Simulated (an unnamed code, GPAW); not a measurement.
## Cutoff, mesh and smearing for a 12-layer slab of Ta(111)

Aim: the settings at which the work function of a 12-layer slab of Ta(111) stops moving.

Method: unnamed-code plane waves; slab in vacuum with a dipole correction, relaxation; PAW set soft_1, in the first sound run; inputs show where later runs differ, in GPAW 26.7.0 and the unnamed code.

This is a report of a sequence of runs, with most program output left out.

### 1. The structure

The cell holds 12 atoms: 12 Ta. Cell: a = 4.681 Å, b = 4.681 Å, c = 28.511 Å, α = 90.0°, β = 90.0°, γ = 60.0°. Vacuum lies along c.

### 2. Relaxing the atoms

The atoms are relaxed first, since the surface dipole, and with it the work function, follows the positions of the outer layers. The lowest 5 atoms are held at bulk positions and keep their forces.

input.yaml

```yaml
crystal:
  lattice:
    - [4.6810468915, 0.0, 0.0]
    - [2.3405234457, 4.0539055243, 0.0]
    - [0.0, 0.0, 28.5106616506]
  atoms:
    - { symbol: Ta, position: [0.3333333333, 0.3333333333, 0.3156713832] }
    - { symbol: Ta, position: [0.6666666667, 0.6666666667, 0.3491856772] }
    - { symbol: Ta, position: [0.0, 0.0, 0.3826999711] }
    - { symbol: Ta, position: [0.3333333333, 0.3333333333, 0.4162142651] }
    - { symbol: Ta, position: [0.6666666667, 0.6666666667, 0.4497285591] }
    - { symbol: Ta, position: [0.0, 0.0, 0.483242853] }
    - { symbol: Ta, position: [0.3333333333, 0.3333333333, 0.516757147] }
    - { symbol: Ta, position: [0.6666666667, 0.6666666667, 0.5502714409] }
    - { symbol: Ta, position: [0.0, 0.0, 0.5837857349] }
    - { symbol: Ta, position: [0.3333333333, 0.3333333333, 0.6173000289] }
    - { symbol: Ta, position: [0.6666666667, 0.6666666667, 0.6508143228] }
    - { symbol: Ta, position: [0.0, 0.0, 0.6843286168] }
kpoints:
  mp_grid: { grid: [8, 8, 1] }
hamiltonian:
  xc: pbe
  pseudopotentials: { kind: paw, paw: { folder: soft_1 } }
scf:
  occupations: { method: fermi_dirac, width: 0.1 }
efield:
  axis: 3
  dipole_correction: true
  ramp_width: 0.05
relax:
  f_tol: 0.02
  max_steps: 60
  constraints: [{ sites: [0, 1, 2, 3, 4] }]
output:
  write_potential: true
  write_density: true
  volumetric_format: npy
```

Command:

```sh
dft run input.yaml --threads 4 --pin off --max-ram 8192MiB --backend cpu --events-out ev --progress --plain --runs-dir out
```

The job ended after 2.5 min (4 threads of Arm Neoverse N1, shared host; peak memory 1.4 GiB; 10 min of CPU time).

Step by step:

```csv
step,energy less that of the first step (eV),largest force component (eV/Å)
1,0.0000,1.9404
2,-0.3572,0.5938
3,-0.3777,0.1918
4,-0.3845,0.0156
5,-0.3845,0.0151
```

The run keeps the 6 symmetry operations that it works with, so distortions that break them were not tested.

The atoms that moved most (Å):

```csv
atom,dx,dy,dz,length
Ta12,0.000,0.000,-0.272,0.272
Ta10,0.000,0.000,0.124,0.124
Ta11,0.000,0.000,-0.049,0.049
Ta9,0.000,0.000,-0.044,0.044
Ta7,0.000,0.000,0.041,0.041
Ta6,0.000,0.000,-0.015,0.015
Ta8,0.000,0.000,0.009,0.009
```

The relaxed structure:

```
Ta
1.0
     4.68105    0.00000    0.00000
     2.34052    4.05391    0.00000
     0.00000    0.00000   28.51066
Ta
12
Direct
  0.33333 0.33333 0.31567
  0.66667 0.66667 0.34919
  0.00000 0.00000 0.38270
  0.33333 0.33333 0.41621
  0.66667 0.66667 0.44973
  0.00000 0.00000 0.48273
  0.33333 0.33333 0.51818
  0.66667 0.66667 0.55059
  0.00000 0.00000 0.58226
  0.33333 0.33333 0.62163
  0.66667 0.66667 0.64911
  0.00000 0.00000 0.67481
```

This step gave:

* free energy: -119192.1642 eV
* smearing term TS: 0.5330 eV
* symmetry operations: 6
* upper work function: 3.846 eV
* lower work function: 3.528 eV
* dipole along the normal: -0.03341 e·Å
* dipole field: -0.01117 V/Å
* vacuum level above: 9.150 eV
* vacuum level below: 8.831 eV

Table of electrostatic potential energy of an electron (with the applied field's), less the Fermi level, planar mean by z:

z (Å), electrostatic potential energy of an electron (with the applied field's), less the Fermi level, planar mean (eV) and a bar from the least value:
```
        0        3.7 ##############################
        1        3.5 #############################
        2        3.5 #############################
        3        3.5 #############################
        4        3.5 #############################
        5        3.5 #############################
        6        3.5 #############################
        7        3.2 #############################
        8        1.0 ########################
        9       -7.7 ########
       10       -9.5 ####
       11       -9.5 ####
       12       -9.5 ####
       13       -9.6 ####
       14       -9.2 #####
       15       -9.8 ####
       16      -10.2 ###
       17       -8.3 #######
       18      -11.5 
       19      -11.7 
       20       -1.0 #####################
       21        3.3 #############################
       22        3.8 ##############################
       23        3.8 ##############################
       24        3.8 ##############################
       25        3.8 ##############################
       26        3.8 ##############################
       27        3.8 ##############################
       28        3.8 ##############################
```

Table of valence density, planar mean by z:

z (Å), valence density, planar mean (e/Å³) and a bar:
```
        4      0.000 
        5      0.000 
        6      0.001 
        7      0.008 
        8      0.076 ###
        9      0.604 #####################
       10      0.699 #########################
       11      0.699 #########################
       12      0.708 #########################
       13      0.716 #########################
       14      0.689 ########################
       15      0.731 ##########################
       16      0.756 ###########################
       17      0.630 ######################
       18      0.853 ##############################
       19      0.838 #############################
       20      0.178 ######
       21      0.014 
       22      0.002 
       23      0.000 
       24      0.000
```

The relaxation lowered the energy of the cell by 0.384 eV.

### 3. Plane waves, PBE

The work function is the vacuum plateau of the electrostatic potential less the Fermi level; a dipole layer lets the two faces have plateaus of their own.

This step: GPAW, PAW setups; slab in vacuum (GPAW 26.7.0).

run.py

```python
import json
import numpy as np
from ase import Atoms
from gpaw import GPAW, PW

slab = Atoms(
    ['Ta', 'Ta', 'Ta', 'Ta', 'Ta', 'Ta', 'Ta', 'Ta', 'Ta', 'Ta', 'Ta', 'Ta'],
    positions=[
        [2.34052, 1.35130, 9.00000],
        [4.68105, 2.70260, 9.95551],
        [0.00000, 0.00000, 10.91103],
        [2.34052, 1.35130, 11.86654],
        [4.68105, 2.70260, 12.82206],
        [-0.00000, 0.00000, 13.76283],
        [2.34052, 1.35130, 14.77363],
        [4.68105, 2.70260, 15.69769],
        [-0.00000, 0.00000, 16.60051],
        [2.34052, 1.35130, 17.72315],
        [4.68105, 2.70260, 18.50644],
        [-0.00000, 0.00000, 19.23916]],
    cell=[[4.68105, 0.0, 0.0], [2.34052, 4.05391, 0.0], [0.0, 0.0, 28.51066]],
    pbc=[True, True, False])

slab.calc = GPAW(mode=PW(400), xc='PBE', kpts={'size': (8, 8, 1), 'gamma': True},
                 occupations={'name': 'fermi-dirac', 'width': 0.1}, nbands='160%',
                 convergence={'density': 1e-05}, maxiter=200,
                 poissonsolver={'dipolelayer': 'xy'},
                 symmetry={'tolerance': 1e-3}, txt='slab.txt')
result = {}
energy = slab.get_potential_energy()
fermi = slab.calc.get_fermi_level()
v = slab.calc.get_electrostatic_potential().mean((0, 1)) - fermi
n = slab.calc.get_pseudo_density().mean((0, 1))
L = slab.cell[2, 2]
z = np.arange(len(v)) * L / len(v)
low, high = slab.positions[:, 2].min(), slab.positions[:, 2].max()
below, above = np.interp([low - 6.8, high + 6.8], z, v)
slopes = [np.interp(x, z, np.gradient(v, z)) for x in (low - 6.8, high + 6.8)]
eps = np.array([[slab.calc.get_eigenvalues(k, s) for k in range(len(slab.calc.get_ibz_k_points()))]
                for s in range(slab.calc.get_number_of_spins())]) - fermi
top, bottom = eps[eps < 0].max(), eps[eps > 0].min()
dipole = slab.get_dipole_moment()[2]
print(f'energy {energy:.4f} eV, Fermi level {fermi:.4f} eV, dipole {dipole:.5f} e A')
print(f'potential 6.8 A off the faces, from the Fermi level: lower {below:.4f} eV, upper {above:.4f} eV')
print(f'slope of the potential there: lower {slopes[0]:.5f}, upper {slopes[1]:.5f} eV/A')
print(f'nearest levels on the mesh: {top:.4f} and {bottom:.4f} eV')
print('magnetic moment', round(slab.get_magnetic_moment(), 3))
result.update(energy=energy, fermi=fermi, dipole=dipole, below=below, above=above, slopes=slopes, edges=[top, bottom],
              z=z.tolist(), v=v.tolist(), n=n.tolist(), positions=slab.positions.tolist(),
              forces=slab.get_forces(apply_constraint=False).tolist(), moments=slab.get_magnetic_moments().tolist())
json.dump(result, open('result.json', 'w'))
```

Command:

```sh
OMP_NUM_THREADS=1 OPENBLAS_NUM_THREADS=1 python run.py
```

This step gave:

* dipole along the normal: -0.03343 e·Å
* levels nearest the Fermi level on the mesh: -0.003172, 0.01200 eV from the Fermi level
* upper work function: 3.841 eV
* lower work function: 3.525 eV

Table of electrostatic potential energy of an electron (without an applied field's), less the Fermi level, planar mean by z:

```csv
z (Å),"electrostatic potential energy of an electron (without an applied field's), less the Fermi level, planar mean (eV)"
0,3.68
1,3.53
2,3.53
3,3.53
4,3.53
5,3.52
6,3.49
7,3.24
8,0.982
9,-10.6
10,-12.3
11,-12.3
12,-12.1
13,-12.1
14,-11.3
15,-12.0
16,-12.2
17,-9.47
18,-14.0
19,-14.4
20,-0.978
21,3.33
22,3.79
23,3.84
24,3.84
25,3.84
26,3.84
27,3.84
28,3.84
```

The pseudo valence density, planar mean oscillates, so the rows of the table below give means over windows of 1 Å about each position, cut where the curve ends. Its maxima inside the range that stand out by 2 % of the span (Å: e/Å³): 9.1: 0.714, 9.9: 0.800, 11.0: 0.793, 11.8: 0.805, 12.9: 0.802, 13.7: 0.797, 14.8: 0.804, 15.6: 0.813, 16.5: 0.775, 17.7: 0.841, 18.6: 0.898. Its minima: 9.5: 0.600, 10.3: 0.645, 11.4: 0.626, 12.2: 0.646, 13.3: 0.636, 14.4: 0.604, 15.2: 0.656, 16.3: 0.683, 17.1: 0.525, 18.2: 0.806.

Pseudo valence density, planar mean against z; means over each step:

```csv
z (Å),"pseudo valence density, planar mean (e/Å³)"
4,1.4e-5
5,1.2e-4
6,0.00105
7,0.00946
8,0.108
9,0.587
10,0.708
11,0.714
12,0.716
13,0.719
14,0.696
15,0.727
16,0.741
17,0.647
18,0.822
19,0.788
20,0.216
21,0.0175
22,0.00192
23,2.1e-4
24,2.2e-5
```

Force by atom:

```csv
atom,x (eV/Å),y (eV/Å),z (eV/Å),size
Ta1,0.00,0.00,1.97,1.97
Ta2,0.00,0.00,0.15,0.15
Ta3,0.00,0.00,-1.42,1.42
Ta4,0.00,0.00,-0.57,0.57
Ta5,0.00,0.00,-0.17,0.17
Ta6,0.00,0.00,-0.02,0.02
Ta7,0.00,0.00,0.01,0.01
Ta8,0.00,0.00,-0.01,0.01
Ta9,0.00,0.00,-0.02,0.02
Ta10,0.00,0.00,0.01,0.01
Ta11,0.00,0.00,0.00,0.00
Ta12,0.00,0.00,0.06,0.06
```

The potential is flat to 1.8e-5 eV/Å where it is read, so the vacuum is wide enough. The geometry is the other program's minimum; here the largest force on a free atom is 0.064 eV/Å.

### 4. Cutoff 200

The cutoff limits how sharply the smooth valence waves can vary, which tells mostly near the atoms.

run.py: that of step 3 with these lines changed.

```diff
@@ -23,3 +23,3 @@
 
-slab.calc = GPAW(mode=PW(400), xc='PBE', kpts={'size': (8, 8, 1), 'gamma': True},
+slab.calc = GPAW(mode=PW(200), xc='PBE', kpts={'size': (8, 8, 1), 'gamma': True},
                  occupations={'name': 'fermi-dirac', 'width': 0.1}, nbands='160%',
```

The run finished. A setting was moved off its sound value on purpose, so it serves as a test and not as the result.

The fault put into the input: a cutoff under that of the base run: the energy of the cell lies 4.8 eV from the base value (ecut = 200).

The two runs compared:

```csv
quantity,this run,sound run,difference
dipole along the normal (e·Å),-0.033359,-0.033433,7.4e-5
upper work function (eV),3.8542,3.8412,0.0131
lower work function (eV),3.5392,3.5254,0.0137
```

### 5. Cutoff 300

run.py: that of step 4 with these lines changed.

```diff
@@ -23,3 +23,3 @@
 
-slab.calc = GPAW(mode=PW(200), xc='PBE', kpts={'size': (8, 8, 1), 'gamma': True},
+slab.calc = GPAW(mode=PW(300), xc='PBE', kpts={'size': (8, 8, 1), 'gamma': True},
                  occupations={'name': 'fermi-dirac', 'width': 0.1}, nbands='160%',
```

The run finished. A setting was moved off its sound value on purpose, so it serves as a test and not as the result.

The fault put into the input: a cutoff under that of the base run: the energy of the cell lies 0.73 eV from the base value (ecut = 300).

The two runs compared:

```csv
quantity,this run,sound run,difference
dipole along the normal (e·Å),-0.033476,-0.033433,-4.3e-5
upper work function (eV),3.8441,3.8412,0.00293
lower work function (eV),3.5283,3.5254,0.00286
```

### 6. Cutoff 700: ecut = 700

run.py: that of step 5 with these lines changed.

```diff
@@ -23,3 +23,3 @@
 
-slab.calc = GPAW(mode=PW(300), xc='PBE', kpts={'size': (8, 8, 1), 'gamma': True},
+slab.calc = GPAW(mode=PW(700), xc='PBE', kpts={'size': (8, 8, 1), 'gamma': True},
                  occupations={'name': 'fermi-dirac', 'width': 0.1}, nbands='160%',
```

This step gave:

```
dipole along the normal                    : -0.03342 e·Å
levels nearest the Fermi level on the mesh : -0.003222, 0.01216 eV from the Fermi level
```

Table of electrostatic potential energy of an electron (without an applied field's), less the Fermi level, planar mean by z:

```csv
z (Å),"electrostatic potential energy of an electron (without an applied field's), less the Fermi level, planar mean (eV)"
0,3.68
1,3.53
2,3.53
3,3.53
4,3.52
5,3.52
6,3.49
7,3.24
8,0.987
9,-10.6
10,-12.3
11,-12.3
12,-12.1
13,-12.1
14,-11.3
15,-12.0
16,-12.2
17,-9.49
18,-14.0
19,-14.4
20,-0.966
21,3.33
22,3.79
23,3.84
24,3.84
25,3.84
26,3.84
27,3.84
28,3.84
```

The pseudo valence density, planar mean oscillates, so the rows of the table below give means over windows of 1 Å about each position, cut where the curve ends. Its maxima inside the range that stand out by 2 % of the span (Å: e/Å³): 9.1: 0.705, 9.9: 0.801, 10.9: 0.804, 11.9: 0.807, 12.9: 0.805, 13.7: 0.790, 14.8: 0.802, 15.6: 0.815, 16.6: 0.790, 17.8: 0.844, 18.6: 0.900. Its minima: 9.4: 0.595, 10.4: 0.633, 11.4: 0.626, 12.4: 0.632, 13.4: 0.644, 14.3: 0.596, 15.2: 0.667, 16.1: 0.665, 17.1: 0.526, 18.1: 0.798.

Table of pseudo valence density, planar mean by z; means over each step:

```csv
z (Å),"pseudo valence density, planar mean (e/Å³)"
4,1.3e-5
5,1.2e-4
6,0.00103
7,0.00915
8,0.105
9,0.590
10,0.708
11,0.713
12,0.716
13,0.720
14,0.693
15,0.728
16,0.743
17,0.646
18,0.823
19,0.793
20,0.213
21,0.0175
22,0.00188
23,2.0e-4
24,2.2e-5
```

Force by atom:

```csv
atom,x (eV/Å),y (eV/Å),z (eV/Å),size
Ta1,0.00,0.00,1.97,1.97
Ta2,0.00,0.00,0.15,0.15
Ta3,0.00,0.00,-1.42,1.42
Ta4,0.00,0.00,-0.57,0.57
Ta5,0.00,0.00,-0.17,0.17
Ta6,0.00,0.00,-0.02,0.02
Ta7,0.00,0.00,0.01,0.01
Ta8,0.00,0.00,-0.01,0.01
Ta9,0.00,0.00,-0.01,0.01
Ta10,0.00,0.00,0.01,0.01
Ta11,0.00,0.00,-0.01,0.01
Ta12,0.00,0.00,0.06,0.06
```

The upper face's work function is 3.841 eV, against 3.841 eV in the first plane-wave PBE run at this geometry.

### 7. K mesh 3×3

The mesh in the plane samples the bands: a metal's Fermi level needs it dense, and band edges must lie on it.

run.py: that of step 6 with these lines changed.

```diff
@@ -23,3 +23,3 @@
 
-slab.calc = GPAW(mode=PW(700), xc='PBE', kpts={'size': (8, 8, 1), 'gamma': True},
+slab.calc = GPAW(mode=PW(400), xc='PBE', kpts={'size': (3, 3, 1), 'gamma': True},
                  occupations={'name': 'fermi-dirac', 'width': 0.1}, nbands='160%',
```

The run finished with changed settings (kpts = [3, 3]); it serves as a test.

The two runs compared:

```csv
quantity,this run,sound run,difference
dipole along the normal (e·Å),-0.035116,-0.033433,-0.00168
upper work function (eV),3.8971,3.8412,0.0560
lower work function (eV),3.5654,3.5254,0.0399
```

One result that differs is the upper work function, 3.90 eV against 3.84 eV.

### 8. K mesh 5×5

run.py: that of step 7 with these lines changed.

```diff
@@ -23,3 +23,3 @@
 
-slab.calc = GPAW(mode=PW(400), xc='PBE', kpts={'size': (3, 3, 1), 'gamma': True},
+slab.calc = GPAW(mode=PW(400), xc='PBE', kpts={'size': (5, 5, 1), 'gamma': True},
                  occupations={'name': 'fermi-dirac', 'width': 0.1}, nbands='160%',
```

The run finished with changed settings (kpts = [5, 5]); it serves as a test.

The two runs compared:

```csv
quantity,this run,sound run,difference
dipole along the normal (e·Å),-0.034203,-0.033433,-7.7e-4
upper work function (eV),3.8411,3.8412,-4.3e-5
lower work function (eV),3.5180,3.5254,-0.00739
```

### 9. K mesh 12×12: kpts = [12, 12]

run.py: that of step 8 with these lines changed.

```diff
@@ -23,3 +23,3 @@
 
-slab.calc = GPAW(mode=PW(400), xc='PBE', kpts={'size': (5, 5, 1), 'gamma': True},
+slab.calc = GPAW(mode=PW(400), xc='PBE', kpts={'size': (12, 12, 1), 'gamma': True},
                  occupations={'name': 'fermi-dirac', 'width': 0.1}, nbands='160%',
```

This step gave:

```yaml
dipole_along_the_normal: -0.03322 e·Å
levels_nearest_the_fermi_level_on_the_mesh: -4.48e-4, 0.01886 eV from the Fermi level
upper_work_function: 3.840 eV
lower_work_function: 3.526 eV
```

The upper face's work function is 3.840 eV, against 3.841 eV in the first plane-wave PBE run at this geometry.

[end of part 1 of 2]

[Logs are printed without paths, hosts, clocks, repeated set-up lines and the standing remarks that a program may print on its own settings, such as how far it seeks lower states.]

[Hosts, paths, dates, database ids (printed as entryN), source tags and the programs' standing remarks are cut or masked in the printed files.]
